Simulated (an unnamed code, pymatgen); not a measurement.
**Simulating diffraction from SrMn₄**

Wanted: positions, intensities and indices of the lines of SrMn4. The structure is made up (other elements in a known structure type) and was relaxed with DFT (PBEsol) in that symmetry; it need not be stable.

Library: pymatgen 2026.9.24; kinematic powder X-ray diffraction, neutral independent atoms without anomalous dispersion, Lorentz-polarisation factor of an unpolarised beam without monochromator. For the neutron runs: kinematic powder neutron diffraction, constant wavelength, bound coherent scattering lengths of natural elements, Lorentz factor 1/(sin² θ cos θ), nuclear scattering alone.

## Run 1: X-rays of λ = 0.8266 Å

sample.cif:

```cif
data_sample
_cell_length_a 3.92939
_cell_length_b 3.92939
_cell_length_c 9.98932
_cell_angle_alpha 90.0000
_cell_angle_beta 90.0000
_cell_angle_gamma 90.0000
_space_group_name_H-M_alt 'I4/mmm'
_space_group_IT_number 139
loop_
_space_group_symop_operation_xyz
  'x,y,z'
  '-x,-y,-z'
  '-y,x,z'
  'y,-x,-z'
  '-x,-y,z'
  'x,y,-z'
  'y,-x,z'
  '-y,x,-z'
  'x,-y,-z'
  '-x,y,z'
  '-y,-x,-z'
  'y,x,z'
  '-x,y,-z'
  'x,-y,z'
  'y,x,-z'
  '-y,-x,z'
  'x+1/2,y+1/2,z+1/2'
  '-x+1/2,-y+1/2,-z+1/2'
  '-y+1/2,x+1/2,z+1/2'
  'y+1/2,-x+1/2,-z+1/2'
  '-x+1/2,-y+1/2,z+1/2'
  'x+1/2,y+1/2,-z+1/2'
  'y+1/2,-x+1/2,z+1/2'
  '-y+1/2,x+1/2,-z+1/2'
  'x+1/2,-y+1/2,-z+1/2'
  '-x+1/2,y+1/2,z+1/2'
  '-y+1/2,-x+1/2,-z+1/2'
  'y+1/2,x+1/2,z+1/2'
  '-x+1/2,y+1/2,-z+1/2'
  'x+1/2,-y+1/2,z+1/2'
  'y+1/2,x+1/2,-z+1/2'
  '-y+1/2,-x+1/2,z+1/2'
loop_
_atom_site_label
_atom_site_type_symbol
_atom_site_fract_x
_atom_site_fract_y
_atom_site_fract_z
_atom_site_occupancy
  Sr1 Sr 0.000000 0.000000 0.000000 1
  Mn1 Mn 0.500000 0.000000 0.250000 1
  Mn2 Mn 0.500000 0.500000 0.14169 1
```

Contents of run.py:

```python
from pymatgen.analysis.diffraction.xrd import XRDCalculator
from pymatgen.core import Structure

s = Structure.from_file("sample.cif")
print(s.composition.formula, "|", len(s), "sites | density %.3f g/cm^3" % s.density)
calc = XRDCalculator(wavelength=0.8266)
pat = calc.get_pattern(s, two_theta_range=(0, 40))
print("2theta      d       I   hkl x multiplicity")
for tt, d, i, hkls in zip(pat.x, pat.d_hkls, pat.y, pat.hkls):
    if i >= 2:
        print("%7.3f %7.4f %7.2f  " % (tt, d, i) + " ".join("(" + " ".join(map(str, h["hkl"])) + ")x%d" % h["multiplicity"] for h in hkls))
```

```console
$ python run.py
```

```text
Sr2 Mn8 | 10 sites | density 6.618 g/cm^3
2theta      d       I   hkl x multiplicity
  9.493  4.9947    9.81  (0 0 2)x2
 17.109  2.7785   13.91  (1 1 0)x4
 18.727  2.5403  100.00  (1 0 3)x8
 19.052  2.4973    6.47  (0 0 4)x2
 19.601  2.4281   78.15  (1 1 2)x8
 24.287  1.9647   65.62  (2 0 0)x4
 25.714  1.8574   17.11  (1 1 4)x8
 26.130  1.8283    2.11  (2 0 2)x8
 26.839  1.7809   14.05  (1 0 5)x8
 30.845  1.5541   46.24  (2 1 3)x16
 31.050  1.5441    6.43  (2 0 4)x8
 33.644  1.4281   34.41  (1 1 6)x8
 34.615  1.3892   21.39  (2 2 0)x4
 36.508  1.3195   10.87  (2 1 5)x16
 38.658  1.2487    5.73  (0 0 8)x2
 38.855  1.2426    2.63  (3 1 0)x8
 39.642  1.2189   10.09  (3 0 3)x8
 39.807  1.2140    2.94  (2 2 4)x8
```

Run time: 1.4 s on 4 threads of Arm Neoverse V2, on a shared host, peak memory 0.16 GiB.

18 lines are printed; the strongest is 103 at 18.73° (d = 2.540 Å).

## Run 2: neutrons of λ = 2.0775 Å

Contents of run.py:

```python
from pymatgen.analysis.diffraction.neutron import NDCalculator
from pymatgen.core import Lattice, Structure

s = Structure.from_spacegroup(
    "I4/mmm", Lattice.tetragonal(3.92939, 9.98932),
    ["Sr", "Mn", "Mn"],
    [[0, 0, 0],
     [0.5, 0, 0.25],
     [0.5, 0.5, 0.14169]], tol=1e-3)
print(s.composition.formula, "|", len(s), "sites | density %.3f g/cm^3" % s.density)
calc = NDCalculator(wavelength=2.0775)
pat = calc.get_pattern(s, two_theta_range=(10, 80))
print("two_theta,d_spacing,intensity,reflections")
for tt, d, i, hkls in zip(pat.x, pat.d_hkls, pat.y, pat.hkls):
    if i < 0.5:
        continue
    print(f"{tt:.3f},{d:.4f},{i:.2f}," + " ".join("(" + " ".join(map(str, h["hkl"])) + ")x%d" % h["multiplicity"] for h in hkls))
```

```console
$ python run.py
```

```text
Sr2 Mn8 | 10 sites | density 6.618 g/cm^3
two_theta,d_spacing,intensity,reflections
24.007,4.9947,85.65,(0 0 2)x2
33.007,3.6567,100.00,(1 0 1)x8
43.907,2.7785,10.72,(1 1 0)x4
49.158,2.4973,3.64,(0 0 4)x2
63.836,1.9647,7.42,(2 0 0)x4
68.010,1.8574,98.60,(1 1 4)x8
69.241,1.8283,54.57,(2 0 2)x8
71.363,1.7809,5.30,(1 0 5)x8
73.767,1.7307,53.71,(2 1 1)x16
77.205,1.6649,4.72,(0 0 6)x2
```

It took 1.6 s on 4 threads of Arm Neoverse V2, with other jobs on the host, peak memory 0.16 GiB.

10 lines are printed; the strongest is 101 at 33.01° (d = 3.657 Å).

**Reading.** The cell of run 1 is tetragonal, I4/mmm. All indices obey h+k+l=2n, so the lattice is body-centred (I). The space group sets no further condition on zones or rows. Absences alone leave I4, I-4, I4/m, I422, I4mm, I-4m2, I-42m and I4/mmm; intensities must choose among them.

[Logs are printed without paths, hosts, clocks, repeated set-up lines and the standing remarks that a program may print on its own settings, such as how far it seeks lower states.]

[A formula made up here can match a known compound.]
